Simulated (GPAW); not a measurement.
# LiCl (honeycomb monolayer): G0W0 on several meshes in GPAW

Aim: the GW shift of LiCl (honeycomb monolayer) against the k mesh.

Calculated with GPAW 26.7.0; LDA and many-body steps on it, plane waves.

## Step 1: Set-up

The cell holds 2 atoms: 1 Li and 1 Cl. Its edges and angles: a = 3.889 Å, b = 3.889 Å, c = 11.400 Å, α = 90.0°, β = 90.0°, γ = 120.0°. Vacuum lies along c.

Coordinates:

```
Li Cl
1.0
     3.88897    0.00000    0.00000
    -1.94449    3.36795    0.00000
     0.00000    0.00000   11.40000
Li Cl
1 1
Direct
  0.33333 0.66667 0.49946
  0.66667 0.33333 0.50054
```

The structure was relaxed with LDA. The runs that relaxed it are not among those shown.

## Step 2: Empty states on the mesh, 9×9×1 mesh, 252 bands

This step: GPAW 26.7.0; DFT, LDA, plane waves, PAW.

The sums over transitions need many empty states on a uniform mesh; this step solves for them.

Input file run.py:

```python
import json
import numpy as np
from gpaw.mpi import world
from gpaw import GPAW

calc = GPAW('gs.gpw').fixed_density(kpts={'size': (9, 9, 1), 'gamma': True},
    nbands=294,
    convergence={'bands': 252},
    txt='nscf.txt')
calc.write('full.gpw', mode='all')
res = {}
kpts = calc.get_ibz_k_points()
res['kpts'] = kpts
res['eigenvalues'] = [calc.get_eigenvalues(kpt=k) for k in range(len(kpts))]
res['n_electrons'] = calc.get_number_of_electrons()

if world.rank == 0:
    with open('result.json', 'w') as f:
        json.dump(res, f, default=lambda x: x.tolist())
```

Command:

```console
> mpirun -n 4 gpaw python run.py
```

Numbers of over 12 decimals in the logs are rounded to 6 here.

What it wrote:

```text
Diagonalizing LCAO Hamiltonian
Converting LCAO to pw mode
convergence criteria:
- Maximum integral of absolute [eigenst]ate change: 4e-08 eV^2 / valence electron
maximum number of iterations: 100

SCF iterations
|iter     |     time |      energy | eigst |  dens |
|iter:   1|  |             | +5.14 |       |
|iter:   2|  |             | +3.94 |       |
|iter:   3|  |             | +2.81 |       |
[...]
|iter:  16|  |             | -7.03 |       |
|iter:  17|  |             | -7.33 |       |
|iter:  18|  |             | -7.67c|       |
SCF steps: 18
  __  _  _
 | _ |_)|_||  |
 |__||  | ||/\| - 26.7.0

Input parameters:
  mode=PW(ecut=600.0),
  convergence={'bands': 252},
  gpts=array([24, 24, 70]),
  kpts=MonkhorstPack(size=(9, 9, 1), gamma=True),
  maxiter=100,
  nbands=294,
  occupations=Occupations(name='fermi-dirac', width=0.001, fixmagmom=False),
  parallel={},
  xc=XC(name='LDA')
# Writing to full.gpw (mode='all')
  [... matrices ...]

timing:  # [seconds]
  Total: 0.105  # ━━━━━━━━━━━━━━━━━━━━━━━━━━━━━━━━━━━━━━━━━━━━━━━━━━━━━━━━━━━
```

The job ended after 3.3 min (4 MPI ranks of Arm Neoverse V1, shared host; peak memory 1.4 GiB).

Numbers from this step:

- gap: 5.941 eV
- k of the valence top: 0.3333, 0.3333, 0
- k of the conduction bottom: 0, 0, 0
- least direct gap: 6.095 eV
- k points computed: 12
- lowest point of the top converged band, above the valence top: 83.7919 eV

On this mesh the gap is 5.941 eV.

## Step 3: 9×9×1

G0W0 replaces the xc potential by the self-energy, built once from these orbitals. Only a window of levels is corrected, while the sums run over the empty bands that the input names.

This step: G0W0 on LDA, plane waves, PAW.

Input file run.py:

```python
import json
import numpy as np
from gpaw.mpi import world
from gpaw.response.g0w0 import G0W0

gw = G0W0('full.gpw',
    filename='gw',
    kpts=[0, 6],
    bands=(2, 6),
    ecut=48,
    nbands=112,
    truncation='2D',
    integrate_gamma='sphere',
    q0_correction=True,
    frequencies={'type': 'nonlinear', 'domega0': 0.15, 'omega2': 15.0},
    eta=0.1,
    nblocksmax=True)
gw.calculate()
res = {mode: {k: v for k, v in r.items() if k != 'sigma_eskwn'}
       for mode, r in gw.all_results.items()}

if world.rank == 0:
    with open('result.json', 'w') as f:
        json.dump(res, f, default=lambda x: x.tolist())
```

Command:

```console
> mpirun -n 4 gpaw python run.py
```

What it wrote:

```text
Using integrator: PointIntegrator
NonLinearFrequencyDescriptor(from 0.000 to 63.793 eV, 155 points)
Nonperiodic BCs:  [False False  True]
Using integrator: PointIntegrator
NonLinearFrequencyDescriptor(from 0.000 to 63.793 eV, 155 points)
Nonperiodic BCs:  [False False  True]
Applying analytical 2D correction to W:
    Evaluating Gamma point contribution to W on a 13x13x1 grid
  ___  _ _ _
 |   || | | |
 | | || | | |
 |__ ||_____|
 |___|

BZ k-points: Symmetries present (total): 6

  [... matrices ...]
81 k-points: 9 x 9 x 1 Monkhorst-Pack grid
12 k-points in the irreducible part of the Brillouin zone
       k-points in crystal coordinates                weights
   0:     0.00000000    0.00000000    0.00000000          1/81
   1:     0.11111111    0.00000000    0.00000000          6/81
   2:     0.22222222   -0.11111111    0.00000000          6/81
   3:     0.22222222    0.00000000    0.00000000          6/81
   4:     0.33333333   -0.11111111    0.00000000         12/81
   5:     0.33333333    0.00000000    0.00000000          6/81
   6:     0.33333333    0.33333333    0.00000000          2/81
   7:     0.44444444   -0.22222222    0.00000000          6/81
   8:     0.44444444   -0.11111111    0.00000000         12/81
   9:     0.44444444    0.00000000    0.00000000          6/81
          ...
  11:     0.44444444    0.44444444    0.00000000          6/81

Distributing spins, k-points and bands (1 x 2 x 4) over 1 process
Number of blocks: 4

Quasi particle states:
k-points (IBZ indices): [0, 6]
Band range: (2, 6)
  [... matrices ...]
Computational parameters:
Plane wave cut-off: 48 eV
Number of bands: 112
Coulomb cutoff: 2D
Broadening: 0.1 eV

fxc modes: GW
Kernel: RPA
Using full-frequency real axis integration
Summing all q:

Calculating screened Coulomb potential
2D Coulomb truncation
NonLinearFrequencyDescriptor(from 0.000 to 63.793 eV, 155 points)
Removing empty qpoint cache files...

Calculating chi0 body with:
    Ground state adapter containing:
    Number of spins: 1
    Number of kpoints: 81
    Number of irreducible kpoints: 12
    Number of completely occupied states: 4
    Number of partially occupied states: 4
    Occupied states memory: 2.4609375 M / cpu

    Linear response parametrization:
    q_c: [0.0, 0.0, 0.0]
    Number of frequency points: 155
    Planewave cutoff: 48.0
    Number of bands: 112
    Number of planewaves: 109
    Broadening (eta): 0.1
    comm.size: 4
    kncomm.size: 1
    blockcomm.size: 4

    Memory estimate of potentially large arrays:
        chi0_wGG: 7.024975 M / cpu
Integrating chi0 body.

Symmetries of q_c:
    Direct symmetries (Uq -> q): 6
    Indirect symmetries (TUq -> q): 6
In total 12 allowed symmetries.

  [... matrices ...]
12 groups of equivalent kpoints. 85.185185% reduction.

Integral kind: spectral function
Integrating chi0 head and wings.

Symmetries of q_c:
    Direct symmetries (Uq -> q): 6
    Indirect symmetries (TUq -> q): 6
In total 12 allowed symmetries.

  [... matrices ...]
12 groups of equivalent kpoints. 85.185185% reduction.

Integral kind: spectral function wings

Calculating chi0 body with:
    Ground state adapter containing:
    Number of spins: 1
    Number of kpoints: 81
    Number of irreducible kpoints: 12
    Number of completely occupied states: 4
    Number of partially occupied states: 4
    Occupied states memory: 2.4609375 M / cpu

[... the further q-points ...]

Results:
f:      Occupation numbers
eps:     KS-eigenvalues [eV]
vxc:     KS vxc [eV]
exx:     Exact exchange [eV]
sigma:   Self-energies [eV]
dsigma:  Self-energy derivatives
Z:       Renormalization factors
qp:      QP-energies [eV]

k-point 0 (0): (0.000, 0.000, 0.000)                GW
band       f     eps     vxc     exx   sigma  dsigma       Z      qp
                                                                   GW
   2   1.000  -6.008 -16.678 -20.975   1.609  -0.183   0.845  -8.280
   3   1.000  -6.008 -16.678 -20.975   1.609  -0.183   0.845  -8.281
   4   0.000   0.087  -5.076  -2.141  -1.396  -0.088   0.919   1.502
   5   0.000   1.577  -4.332  -2.043  -0.988  -0.078   0.928   2.783

k-point 1 (6): (0.333, 0.333, 0.000)                GW
band       f     eps     vxc     exx   sigma  dsigma       Z      qp
                                                                   GW
   2   1.000  -6.749 -15.624 -20.249   1.634  -0.211   0.826  -9.218
   3   1.000  -5.854 -15.901 -20.390   1.597  -0.197   0.836  -8.271
   4   0.000   2.301  -5.911  -1.895  -1.734  -0.133   0.883   4.316
   5   0.000   3.798  -5.171  -1.708  -1.526  -0.107   0.904   5.549
```

Run time: 1.9 min. Hardware: 4 MPI ranks; peak memory 1.7 GiB; 7.6 min of CPU time.

Numbers from this step:

```yaml
g0w0_gap_on_the_points_computed: 9.773 eV
least_direct_g0w0_gap_on_the_computed_points: 9.783 eV
z_at_the_valence_top: 0.8357
z_at_the_conduction_bottom: 0.9191
starting_gap_on_the_mesh: 5.941 eV
k_of_the_valence_top: 0.3333, 0.3333, 0
k_of_the_conduction_bottom: 0, 0, 0
```

The gap on the mesh goes from 5.94 eV to 9.77 eV, a correction of +3.83 eV.

## Step 4: Empty states on the mesh, 6×6×1 mesh, 122 bands

This step: DFT, LDA, plane waves, PAW.

Input file run.py:

```python
import json
import numpy as np
from gpaw.mpi import world
from gpaw import GPAW

calc = GPAW('gs.gpw').fixed_density(kpts={'size': (6, 6, 1), 'gamma': True},
    nbands=142,
    convergence={'bands': 122},
    txt='nscf.txt')
calc.write('full.gpw', mode='all')
res = {}
kpts = calc.get_ibz_k_points()
res['kpts'] = kpts
res['eigenvalues'] = [calc.get_eigenvalues(kpt=k) for k in range(len(kpts))]
res['n_electrons'] = calc.get_number_of_electrons()

if world.rank == 0:
    with open('result.json', 'w') as f:
        json.dump(res, f, default=lambda x: x.tolist())
```

Command:

```console
> mpirun -n 4 gpaw python run.py
```

What it wrote:

```text
Diagonalizing LCAO Hamiltonian
Converting LCAO to pw mode
convergence criteria:
- Maximum integral of absolute [eigenst]ate change: 4e-08 eV^2 / valence electron
maximum number of iterations: 100

SCF iterations
|iter     |     time |      energy | eigst |  dens |
|iter:   1|  |             | +4.74 |       |
|iter:   2|  |             | +3.47 |       |
|iter:   3|  |             | +2.33 |       |
[...]
|iter:  14|  |             | -6.76 |       |
|iter:  15|  |             | -6.97 |       |
|iter:  16|  |             | -7.57c|       |
SCF steps: 16
  __  _  _
 | _ |_)|_||  |
 |__||  | ||/\| - 26.7.0

Input parameters:
  mode=PW(ecut=600.0),
  convergence={'bands': 122},
  gpts=array([24, 24, 70]),
  kpts=MonkhorstPack(size=(6, 6, 1), gamma=True),
  maxiter=100,
  nbands=142,
  occupations=Occupations(name='fermi-dirac', width=0.001, fixmagmom=False),
  parallel={},
  xc=XC(name='LDA')
# Writing to full.gpw (mode='all')
  [... matrices ...]

timing:  # [seconds]
  Total: 0.044  # ━━━━━━━━━━━━━━━━━━━━━━━━━━━━━━━━━━━━━━━━━━━━━━━━━━━━━━━━━━━
```

Run time: 46 s. Hardware: 4 MPI ranks; peak memory 1 GiB; 3.1 min of CPU time.

Numbers from this step:

| Item | Value |
| --- | --- |
| gap | 5.941 eV |
| k of the valence top | 0.3333, 0.3333, 0 |
| k of the conduction bottom | 0, 0, 0 |
| least direct gap | 6.095 eV |
| k points computed | 7 |
| lowest point of the top converged band, above the valence top | 52.6099 eV |

On this mesh the gap is 5.941 eV.

## Step 5: 6×6×1

This step: G0W0 on LDA, plane waves, PAW.

Input file run.py:

```python
import json
import numpy as np
from gpaw.mpi import world
from gpaw.response.g0w0 import G0W0

gw = G0W0('full.gpw',
    filename='gw',
    kpts=[0, 4],
    bands=(2, 6),
    ecut=48,
    nbands=112,
    truncation='2D',
    integrate_gamma='sphere',
    q0_correction=True,
    frequencies={'type': 'nonlinear', 'domega0': 0.15, 'omega2': 15.0},
    eta=0.1,
    nblocksmax=True)
gw.calculate()
res = {mode: {k: v for k, v in r.items() if k != 'sigma_eskwn'}
       for mode, r in gw.all_results.items()}

if world.rank == 0:
    with open('result.json', 'w') as f:
        json.dump(res, f, default=lambda x: x.tolist())
```

Command:

```console
> mpirun -n 4 gpaw python run.py
```

What it wrote:

```text
Using integrator: PointIntegrator
NonLinearFrequencyDescriptor(from 0.000 to 63.793 eV, 155 points)
Nonperiodic BCs:  [False False  True]
Using integrator: PointIntegrator
NonLinearFrequencyDescriptor(from 0.000 to 63.793 eV, 155 points)
Nonperiodic BCs:  [False False  True]
Applying analytical 2D correction to W:
    Evaluating Gamma point contribution to W on a 19x19x1 grid
  ___  _ _ _
 |   || | | |
 | | || | | |
 |__ ||_____|
 |___|

BZ k-points: Symmetries present (total): 6

  [... matrices ...]
36 k-points: 6 x 6 x 1 Monkhorst-Pack grid + [1/12,1/12,0.000000]
7 k-points in the irreducible part of the Brillouin zone
       k-points in crystal coordinates                weights
   0:     0.00000000    0.00000000    0.00000000          1/36
   1:     0.16666667    0.00000000    0.00000000          6/36
   2:     0.33333333   -0.16666667    0.00000000          6/36
   3:     0.33333333    0.00000000    0.00000000          6/36
   4:     0.33333333    0.33333333    0.00000000          2/36
   5:     0.50000000    0.33333333    0.00000000         12/36
   6:     0.50000000    0.50000000    0.00000000          3/36

Distributing spins, k-points and bands (1 x 2 x 4) over 1 process
Number of blocks: 4

Quasi particle states:
k-points (IBZ indices): [0, 4]
Band range: (2, 6)
  [... matrices ...]
Computational parameters:
Plane wave cut-off: 48 eV
Number of bands: 112
Coulomb cutoff: 2D
Broadening: 0.1 eV

fxc modes: GW
Kernel: RPA
Using full-frequency real axis integration
Summing all q:

Calculating screened Coulomb potential
2D Coulomb truncation
NonLinearFrequencyDescriptor(from 0.000 to 63.793 eV, 155 points)
Removing empty qpoint cache files...

Calculating chi0 body with:
    Ground state adapter containing:
    Number of spins: 1
    Number of kpoints: 36
[...]
q_c: [1.3877787807814457e-17, 1.3877787807814457e-17, 0.0]
    Number of frequency points: 155
    Planewave cutoff: 48.0
    Number of bands: 112
    Number of planewaves: 109
    Broadening (eta): 0.1
    comm.size: 4
    kncomm.size: 1
    blockcomm.size: 4

    Memory estimate of potentially large arrays:
        chi0_wGG: 7.024975 M / cpu
Integrating chi0 body.

Symmetries of q_c:
    Direct symmetries (Uq -> q): 6
    Indirect symmetries (TUq -> q): 6
In total 12 allowed symmetries.

  [... matrices ...]
7 groups of equivalent kpoints. 80.555556% reduction.

Integral kind: spectral function
Integrating chi0 head and wings.

Symmetries of q_c:
    Direct symmetries (Uq -> q): 6
    Indirect symmetries (TUq -> q): 6
In total 12 allowed symmetries.

  [... matrices ...]
7 groups of equivalent kpoints. 80.555556% reduction.

Integral kind: spectral function wings

Calculating chi0 body with:
    Ground state adapter containing:
    Number of spins: 1
    Number of kpoints: 36
    Number of irreducible kpoints: 7
    Number of completely occupied states: 4
    Number of partially occupied states: 4
[... the further q-points ...]

Results:
f:      Occupation numbers
eps:     KS-eigenvalues [eV]
vxc:     KS vxc [eV]
exx:     Exact exchange [eV]
sigma:   Self-energies [eV]
dsigma:  Self-energy derivatives
Z:       Renormalization factors
qp:      QP-energies [eV]

k-point 0 (0): (0.000, 0.000, 0.000)                GW
band       f     eps     vxc     exx   sigma  dsigma       Z      qp
                                                                   GW
   2   1.000  -6.008 -16.678 -20.975   1.600  -0.178   0.849  -8.298
   3   1.000  -6.008 -16.678 -20.975   1.600  -0.178   0.849  -8.298
   4   0.000   0.087  -5.076  -2.141  -1.407  -0.092   0.916   1.487
[...]
k-point 1 (4): (0.333, 0.333, 0.000)                GW
band       f     eps     vxc     exx   sigma  dsigma       Z      qp
                                                                   GW
[...]
4   0.000   2.301  -5.911  -1.895  -1.735  -0.122   0.891   4.334
   5   0.000   3.798  -5.171  -1.708  -1.531  -0.102   0.908   5.552
```

Elapsed: 36 s, on 4 MPI ranks; peak memory 1.2 GiB.

Numbers from this step:

```
G0W0 gap on the points computed              : 9.777 eV
least direct G0W0 gap on the computed points : 9.784 eV
Z at the valence top                         : 0.8405
Z at the conduction bottom                   : 0.9157
starting gap on the mesh                     : 5.941 eV
k of the valence top                         : 0.3333, 0.3333, 0
k of the conduction bottom                   : 0, 0, 0
```

Against G0W0 in GPAW (9×9×1 mesh, 112 bands, screening to 48 eV, full frequency, Hilbert transform), the gap moves by +0.004 eV.

## Step 6: The runs together

Times are wall times on 4 MPI ranks of Arm Neoverse V1, shared host, good to a factor of about two.

| run | mesh | bands | screening cutoff (eV) | DFT gap (eV) | gap on the mesh (eV) | direct (eV) | time |
| --- | --- | --- | --- | --- | --- | --- | --- |
| 9×9×1 | 9×9×1 | 112 | 48 | 5.941 | 9.773 | 9.783 | 1.9 min |
| 6×6×1 | 6×6×1 | 112 | 48 | 5.941 | 9.777 | 9.784 | 36 s |

## Step 7: What came out

| Item | Value |
| --- | --- |
| 9×9×1 | 9.773 eV |
| 6×6×1 | 9.777 eV |
| known limits | not at the basis limit |

What this shows: 6×6×1: +0.004 eV against 9×9×1. Bands and cutoff are finite, so the gap is not at the basis limit. The miss can reach some tenths of an eV and take either sign; the mesh is an error of its own. These stock PAW sets were not made for GW. In the G0W0 runs levels were corrected at 2 k points alone, so a gap called «on the mesh» is the least over those, and an edge elsewhere would be missed.

[Paths, hosts, dates, memory and timing lines, banners, echoed tables and standing remarks are left out of the program output.]

[Logs are printed without paths, hosts, clocks, repeated set-up lines and the standing remarks that a program may print on its own settings, such as how far it seeks lower states.]

[Runs of the session that timed out or met a known fault of the program may be left out.]

[Hosts, paths, dates, database ids (printed as entryN), source tags and the programs' standing remarks are cut or masked in the printed files.]
